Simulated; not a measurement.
# Dielectric response of Na2S (111) films, part 4 of 5

How well do thin antifluorite Na2S (111) films screen a perpendicular field?

Plane-wave DFT, PBE, built-in PAW (the session's first sound run).

So far. Step 18 (Single point, 15 atoms, units 5, field -0.1 V/Å): The dipole is -0.147 e·Å, and the gap on the mesh 2.070 eV. Step 19 (Response with the atoms held, 15 atoms, units 5): The induced dipole is that of a conductor 14.33 Å thick.

### Step 20. Relaxing in the field, 15 atoms, units 5, field 0.05 V/Å

This step: plane-wave DFT, PBE, built-in PAW.

The same pair of relaxations in the field for this thickness.

Contents of input.yaml:

```yaml
crystal:
  lattice:
    - [4.6244783498, -2.9e-09, 0.0]
    - [-2.3122391724, 4.0049157316, 0.0]
    - [0.0, 0.0, 34.9914184223]
  atoms:
    - { symbol: Na, position: [0.6666666667, 0.3333333333, 0.2580183132] }
    - { symbol: S, position: [0.3333333333, 0.6666666667, 0.2820330718] }
    - { symbol: Na, position: [0.0, 0.0, 0.3102626608] }
    - { symbol: Na, position: [0.3333333333, 0.6666666667, 0.3638277019] }
    - { symbol: S, position: [0.0, 0.0, 0.3913559286] }
    - { symbol: Na, position: [0.6666666667, 0.3333333333, 0.418578365] }
    - { symbol: Na, position: [0.0, 0.0, 0.472745279] }
    - { symbol: S, position: [0.6666666667, 0.3333333333, 0.4999999997] }
    - { symbol: Na, position: [0.3333333333, 0.6666666667, 0.5272547202] }
    - { symbol: Na, position: [0.6666666667, 0.3333333333, 0.5814216329] }
    - { symbol: S, position: [0.3333333333, 0.6666666667, 0.6086440713] }
    - { symbol: Na, position: [0.0, 0.0, 0.6361722994] }
    - { symbol: Na, position: [0.3333333333, 0.6666666667, 0.6897373401] }
    - { symbol: S, position: [0.0, 0.0, 0.7179669277] }
    - { symbol: Na, position: [0.6666666667, 0.3333333333, 0.7419816883] }
kpoints:
  mp_grid: { grid: [6, 6, 1] }
hamiltonian:
  xc: pbe
scf:
  occupations: { method: fixed }
  convergence: { dr2_threshold: 1.0e-10 }
efield:
  axis: 3
  dipole_correction: true
  ramp_position: 0.97
  ramp_width: 0.06
  amplitude: 0.05
relax:
  f_tol: 0.0006
  max_steps: 70
output:
  write_potential: true
  write_density: true
  volumetric_format: npy
```

Started as:

```
> dft run input.yaml --threads 8 --pin off --max-ram 12288MiB --backend cpu --events-out ev --progress --plain --runs-dir out
```

Numbers of over 12 decimals in the logs are rounded to 6 here.

Output:

```text
[...]
Crystal: 15 atoms, lattice volume = 648.064 Å³
Basis set: ecut = 420 eV, 12723 PW (Γ), exchange–correlation on 64×64×480 points (8 copies of the dense FFT grid, shifted against one another)
Bands: 75, of which v1, the nominal top of the filled ones, is band 60 counted from 1 (59 counted from 0)
Symmetry: 6 space group operations
k-points: 7 of 36 (time reversal used)
[...]
- { symbol: S, position: [0.666667, 0.333333, 0.499890] }
    - { symbol: Na, position: [0.333333, 0.666667, 0.527292] }
    - { symbol: Na, position: [0.666667, 0.333333, 0.581460] }
    - { symbol: S, position: [0.333333, 0.666667, 0.608538] }
    - { symbol: Na, position: [0, 0, 0.636211] }
    - { symbol: Na, position: [0.333333, 0.666667, 0.689775] }
    - { symbol: S, position: [0, 0, 0.717855] }
    - { symbol: Na, position: [0.666667, 0.333333, 0.742140] }
[key lines of the parts left out:]
SCF converged after 6 iterations
Free energy (F): -19390.141741 eV
Fermi energy:    -0.701448 eV
Dipole field:    D = 0.025035 V/Å  (p = 0.089662 e·Å, saw-weighted, corrected)
```

It took 21 s on 8 threads of Arm Neoverse N1, shared host; peak memory 1.8 GiB; 2.7 min of CPU time.

The relaxation took 3 steps and lowered the energy by 4.1e-4 eV; the largest force on the free atoms ends at 2.0e-4 eV/Å.

The dipole is 0.0897 e·Å, and the gap on the mesh 2.365 eV.

### Step 21. Field on, atoms free, 15 atoms, units 5, field -0.05 V/Å

The opposite sign, again from the field-free geometry; the difference of the two cancels what relaxes without a field.

input.yaml: that of step 20 with these lines changed.

```diff
@@ -33,3 +33,3 @@
   ramp_width: 0.06
-  amplitude: 0.05
+  amplitude: -0.05
 relax:
```

Output:

```text
[...]
Crystal: 15 atoms, lattice volume = 648.064 Å³
Basis set: ecut = 420 eV, 12723 PW (Γ), exchange–correlation on 64×64×480 points (8 copies of the dense FFT grid, shifted against one another)
Bands: 75, of which v1, the nominal top of the filled ones, is band 60 counted from 1 (59 counted from 0)
Symmetry: 6 space group operations
k-points: 7 of 36 (time reversal used)
[...]
- { symbol: S, position: [0.666667, 0.333333, 0.500110] }
    - { symbol: Na, position: [0.333333, 0.666667, 0.527220] }
    - { symbol: Na, position: [0.666667, 0.333333, 0.581388] }
    - { symbol: S, position: [0.333333, 0.666667, 0.608759] }
    - { symbol: Na, position: [0, 0, 0.636146] }
    - { symbol: Na, position: [0.333333, 0.666667, 0.689711] }
    - { symbol: S, position: [0, 0, 0.718095] }
    - { symbol: Na, position: [0.666667, 0.333333, 0.741843] }
[key lines of the parts left out:]
SCF converged after 6 iterations
Free energy (F): -19390.141741 eV
Fermi energy:    -0.701448 eV
Dipole field:    D = -0.025035 V/Å  (p = -0.089662 e·Å, saw-weighted, corrected)
```

It took 21 s on 8 threads; peak memory 1.7 GiB.

The relaxation took 3 steps and lowered the energy by 4.1e-4 eV; the largest force on the free atoms ends at 2.0e-4 eV/Å.

The dipole is -0.0897 e·Å, and the gap on the mesh 2.365 eV.

### Step 22. Response with the atoms relaxed, 15 atoms, units 5

This step: plane-wave DFT, PBE, built-in PAW; response to a field along the normal, atoms relaxed.

Local field over the applied field, running mean. From the potentials at -0.05 and 0.05 V/Å; running mean over 3.776 Å, taken twice. The local field over applied field by z:

| z (Å) | local field over applied field |
| --- | --- |
| 5 | 0.979 |
| 6 | 0.824 |
| 7 | 0.666 |
| 8 | 0.434 |
| 9 | 0.195 |
| 10 | 0.168 |
| 11 | 0.112 |
| 12 | 0.135 |
| 13 | 0.165 |
| 14 | 0.142 |
| 15 | 0.140 |
| 16 | 0.140 |
| 17 | 0.140 |
| 18 | 0.140 |
| 19 | 0.140 |
| 20 | 0.140 |
| 21 | 0.142 |
| 22 | 0.166 |
| 23 | 0.134 |
| 24 | 0.112 |
| 25 | 0.168 |
| 26 | 0.196 |
| 27 | 0.436 |
| 28 | 0.668 |
| 29 | 0.825 |
| 30 | 0.980 |

The induced dipole is that of a conductor 17.52 Å thick.

### Step 23. Electronic ε from the series

This step: plane-wave DFT, PBE, built-in PAW; permittivity from the thickness series, atoms held.

Each added layer adds t(1 − 1/ε) to the dipole term, so the slope against thickness gives ε without a choice of where the film ends.

This step gave:

| Quantity | Value |
| --- | --- |
| slope | 0.7139 |
| intercept of the fit | 2.245 Å |
| ε of the interior | 3.496 |

The equivalent conductor thickness by distance between the outer atoms:

| distance between the outer atoms (Å) | equivalent conductor thickness (Å) |
| --- | --- |
| 5.52 | 6.19 |
| 9.33 | 8.91 |
| 16.93 | 14.3 |

By hand, from the thinnest and the thickest film: slope = (14.335 − 6.188) / (16.935 − 5.524) = 0.714, so ε = 1/(1 − 0.714) = 3.50.

### Step 24. Static ε from the series

This step: plane-wave DFT, PBE, built-in PAW; permittivity from the thickness series, atoms relaxed.

The same fit for the relaxed films. The nearer its slope lies to 1, the more ε hangs on small errors.

Numbers from this step:

```yaml
slope: 0.8594
intercept_of_the_fit: 2.967 Å
eps_of_the_interior: 7.113
```

Equivalent conductor thickness against distance between the outer atoms:

| distance between the outer atoms (Å) | equivalent conductor thickness (Å) |
| --- | --- |
| 5.53 | 7.71 |
| 9.33 | 11.0 |
| 16.93 | 17.5 |

By hand, from the thinnest and the thickest film: slope = (17.520 − 7.714) / (16.935 − 5.525) = 0.859, so ε = 1/(1 − 0.859) = 7.11. One nm of such a film has the capacitance of 3.9/7.11 = 0.55 nm of SiO₂ (its equivalent oxide thickness).

### Step 25. The bulk crystal

This step: plane-wave DFT, PBE, built-in PAW.

System of this step: antifluorite Na2S. It takes space group Fm-3m (No. 225, cubic). Conventional cell: a = 6.540 Å, b = 6.540 Å, c = 6.540 Å, α = 90.00°, β = 90.00°, γ = 90.00°. Nearest to S lie 8 Na at 2.83 Å. Nearest to Na lie 4 S at 2.83 Å. Farther neighbours and most contacts between anions are not listed.

Band edges are better read in the bulk than in a thin slab, where confinement and surface states shift them. The bulk run gives them against its mean potential.

Contents of input.yaml:

```yaml
crystal:
  lattice:
    - [0.0, 3.27, 3.27]
    - [3.27, 0.0, 3.27]
    - [3.27, 3.27, 0.0]
  atoms:
    - { symbol: S, position: [0.0, 0.0, 0.0] }
    - { symbol: Na, position: [0.25, 0.25, 0.25] }
    - { symbol: Na, position: [0.75, 0.75, 0.75] }
kpoints:
  mp_grid: { grid: [8, 8, 8] }
  band_path: { path: [VBM, CBM], npoints: 1 }
hamiltonian:
  xc: pbe
scf:
  occupations: { method: fixed }
  convergence: { dr2_threshold: 1.0e-09 }
output:
  eigenvalues: true
checkpoint:
  write: bulk.run
  compress: false
  write_wavefunctions: false
```

Output:

```text
[...]
Crystal: 3 atoms, lattice volume = 69.932 Å³
Basis set: ecut = 420 eV, 1363 PW (Γ)
Bands: 16, of which v1, the nominal top of the filled ones, is band 12 counted from 1 (11 counted from 0)
Symmetry: 48 space group operations
[...]
k-points: 29 of 512
[...]
SCF iter   1: F=—  HF=-3878.142817 eV  |F-HF|=—  |Δ(HF+E_count)|=         —  Δρ=3.25e-4  dr2=9.37e-5  ethr=1.77e-3  ⟨swp⟩=4.5  Hψ=1958  notcnv=0  defer=47
[...]
SCF iter   9: F=-3878.141982 eV  HF=-3878.141982 eV  |F-HF|=1.65e-10  |Δ(HF+E_count)|=   1.10e-9  Δρ=3.79e-7  dr2=2.15e-10  ethr=4.17e-12  ⟨swp⟩=4.3  Hψ=1503  notcnv=0
SCF 1 converged in 9 iterations: F = -3878.141982 eV  dr2 = 2.15e-10
[...]
SCF converged after 9 iterations
Free energy (F): -3878.141982 eV
[...]
Internal energy: -3878.141982 eV  (E = F + TS)
E sigma→0 (E₀):  -3878.141982 eV
Fermi energy:    2.036513 eV
[...]
--- Band table (eV; the first three rows and the last of 29) ---
  k-point 0: bands = [... 8 lower, -8.1022, 2.0365, 2.0365, 2.0365, 4.5258, 9.7604, 9.7604, 9.7604]
  k-point 1: bands = [... 8 lower, -8.0680, 1.6656, 2.0161, 2.0161, 5.0021, 9.5379, 9.8546, 9.8546]
  k-point 2: bands = [... 8 lower, -7.9837, 1.0369, 1.9683, 1.9683, 5.8787, 9.0793, 9.6817, 9.6817]
  k-point 28: bands = [... 8 lower, -7.7822, 1.0205, 1.0205, 1.4564, 6.8482, 9.2517, 9.2517, 9.3160]
```

Wall time 1.3 s (8 threads); peak memory 0.34 GiB.

Numbers from this step:

* gap on the k-mesh: 2.489 eV
* gap along the path: 2.489 eV
* smallest direct gap along the path: 2.489 eV
* gap, the smaller of path and mesh: 2.489 eV

The gap is 2.49 eV.

### Step 26. Band edges against the vacuum, levels PBE

This step: plane-wave DFT, PBE, built-in PAW; band edges against the vacuum, bulk levels by PBE.

System of this step: Na2S (111), 5 units. The cell holds 15 atoms: 10 Na and 5 S. Cell: a = 4.624 Å, b = 4.624 Å, c = 34.991 Å, α = 90.0°, β = 90.0°, γ = 120.0°. It derives from Na2S (antifluorite Na2S). Vacuum lies along c.

The averaged potential in the middle of the thickest slab ties the bulk's levels to the vacuum level.

Contents of align.yaml:

```yaml
surface:
  bulk: { run: bulk.run }
  slab: { run: rel5.run, axis: 3 }
  face: plus
  period: 3.77587
```

Started as:

```
> dft align-bands align.yaml -- --threads 8 --pin off
```

Output:

```text
plus face
ionisation energy 3.991 eV
electron affinity 1.502 eV
  bulk: levels by pbe on the potential of pbe; from 15.61 to 19.38 Å its average varies by 0.0330 eV and climbs by +0.0000; the bulk's density to 0.70 % (its layers are strained against the bulk's: take a thicker slab or side, or run the bulk at their strain); the bulk's run parts from the cell's at basis.xc_grid
  vacuum: slopes by 0.0000 eV/Å; line-up 4.2354 eV
  the slab's own level stands -0.024 eV from the bulk's
  of the slab's run: its band edges are its mesh's, and a band can turn off it. A run with kpoints.band_path: { path: [VBM, CBM], npoints: 1 } finds the zone's; the potential's macroscopic average varies by 0.0330 eV from 15.608 to 19.384 Å, more than 0.03 eV: the crystal is too thin there to have an interior, or the window reaches out of it, or the period is not the layers'
```

It took 0.09 s on 8 threads.

Numbers from this step:

```
ionisation energy : 3.991 eV
electron affinity : 1.502 eV
slab level shift  : -0.02375 eV
```

Check by hand: ionisation energy less affinity, 3.99 − (1.50) = 2.49 eV, is the bulk gap at this level.

The program warns that the averaged potential varies by 0.03 eV in the slab's middle, which these edges carry as an error.

### Step 27. The bulk with HSE06

This step: plane-wave DFT, HSE06, built-in PAW.

System of this step: antifluorite Na2S. The structure is cubic, space group Fm-3m (No. 225). Conventional cell: a = 6.540 Å, b = 6.540 Å, c = 6.540 Å, α = 90.00°, β = 90.00°, γ = 90.00°. Nearest to S lie 8 Na at 2.83 Å. Nearest to Na lie 4 S at 2.83 Å. Farther neighbours and most contacts between anions are not listed.

A hybrid functional removes part of the gap error, and is affordable in the small bulk cell.

input.yaml, the sections that differ from step 25:

```yaml
kpoints:
  mp_grid: { grid: [6, 6, 6] }
hamiltonian:
  xc: hse06
scf:
  occupations: { method: fixed }
  convergence: { dr2_threshold: 1.0e-08 }
checkpoint:
  write: bulk-hse.run
  compress: false
  write_wavefunctions: false
# crystal, output: as in step 25
```

Started as:

```
> dft run input.yaml --threads 8 --pin off --max-ram 12288MiB --backend cpu --events-out ev --progress --plain --runs-dir out
```

Output:

```text
[...]
davidson cushion auto → on  (no smearing: the cushion is to keep the highest requested band from converging to the state above it; pin scf.eigensolver.cushion to override)
Crystal: 3 atoms, lattice volume = 69.932 Å³
Basis set: ecut = 420 eV, 1363 PW (Γ)
Bands: 16, of which v1, the nominal top of the filled ones, is band 12 counted from 1 (11 counted from 0)
Symmetry: 48 space group operations
[...]
k-points: 16 of 216
[...]
SCF iter   1: F=—  HF=-3878.140257 eV  |F-HF|=—  |Δ(HF+E_count)|=         —  Δρ=1.17e-3  dr2=2.12e-3  ethr=1.77e-3  ⟨swp⟩=10.3  Hψ=1191  notcnv=0
[...]
SCF iter   2: F=-3878.139891 eV  HF=-3878.139968 eV  |F-HF|=7.78e-5  |Δ(HF+E_count)|=   2.88e-4  Δρ=3.54e-4  dr2=1.19e-4  ethr=4.97e-7  ⟨swp⟩=2.8  Hψ=1390  notcnv=0  defer=5
SCF 1 stopped early in 2 iterations: F = -3878.139891 eV  dr2 = 1.19e-4
[...]
Exchange kernel: α = 0.2500, screened, ω = 0.2079 Å⁻¹, Wigner–Seitz truncation, v(0) = 1046.9058 eV·Å³, q-mesh 6×6×6, nearest image of the exchange supercell L = 27.75 Å, pair-density grid 18×18×18, without the augmentation charges, whose exchange is taken in its separable form by FFT convolution over the k-point mesh (sized by the pseudopotential files, 27×27×27 at the most), smooth part of the exact exchange by density-matrix convolution
Frozen-core exchange: fock
SCF iter   1: F=—  HF=-3879.140220 eV  |F-HF|=—  |Δ(HF+E_count)|=         —  Δρ=5.16e-3  dr2=1.16e-2  ethr=4.98e-6  ⟨swp⟩=5.7  Hψ=1167  notcnv=0
[...]
SCF iter   5: F=-3879.137114 eV  HF=-3879.137114 eV  |F-HF|=3.19e-7  |Δ(HF+E_count)|=   1.91e-5  Δρ=2.33e-5  dr2=1.15e-6  ethr=5.59e-8  ⟨swp⟩=3.4  Hψ=709  notcnv=0
SCF 2 stopped early in 5 iterations: F = -3879.137114 eV  dr2 = 1.15e-6
hybrid outer 1: dexx = +3.473e-3 eV, tail = 1.18e-5 eV
[...]
Frozen-core exchange: fock
SCF iter   1: F=—  HF=-3879.136985 eV  |F-HF|=—  |Δ(HF+E_count)|=         —  Δρ=5.31e-5  dr2=9.87e-7  ethr=2.46e-7  ⟨swp⟩=2.0  Hψ=576  notcnv=0
[...]
SCF iter   4: F=-3879.136984 eV  HF=-3879.136984 eV  |F-HF|=1.86e-9  |Δ(HF+E_count)|=   2.53e-9  Δρ=2.35e-6  dr2=1.22e-9  ethr=6.32e-11  ⟨swp⟩=3.0  Hψ=749  notcnv=0
SCF 3 converged in 4 iterations: F = -3879.136984 eV  dr2 = 1.22e-9
hybrid outer 2: dexx = +1.429e-7 eV, tail = 6.31e-9 eV, Δε = 2.47e-3 eV (about 7.95e-5 eV left of the loop's levels)
hybrid SCF converged: 2 outer / 9 inner (+2 warm-up), last move |dexx| = 1.43e-7 eV, tail = 6.31e-9 eV
[...]
Free energy (F): -3879.136984 eV
Frozen-core exchange: fock
[...]
Internal energy: -3879.136984 eV  (E = F + TS)
E sigma→0 (E₀):  -3879.136984 eV
Fermi energy:    1.316737 eV
[...]
--- Band table (eV; the first three rows and the last of 16) ---
  k-point 0: bands = [... 8 lower, -9.8709, 1.3167, 1.3167, 1.3167, 4.7933, 10.2252, 10.2252, 10.2252]
  k-point 1: bands = [... 8 lower, -9.8060, 0.7298, 1.2783, 1.2783, 5.5597, 9.8569, 10.3216, 10.3216]
  k-point 2: bands = [... 8 lower, -9.6713, -0.1007, 1.2045, 1.2045, 6.7250, 9.2080, 9.8335, 9.8335]
  k-point 15: bands = [... 8 lower, -9.5160, -0.0201, 0.5053, 0.7239, 6.7676, 9.1100, 10.3255, 10.4292]
```

It took 6 s on 8 threads; peak memory 1.6 GiB.

Numbers from this step:

```yaml
gap_on_the_k_mesh: 3.477 eV
```

The gap is 3.48 eV.

[end of part 4 of 5]

[Logs are printed without paths, hosts, clocks, repeated set-up lines and the standing remarks that a program may print on its own settings, such as how far it seeks lower states.]

[Hosts, paths, dates, database ids (printed as entryN), source tags and the programs' standing remarks are cut or masked in the printed files.]

[Maps of the electrostatic potential energy from the program leave out the sawtooth potential of an applied field or a dipole correction, so their vacuum need not be flat; planar profiles and work functions include it.]
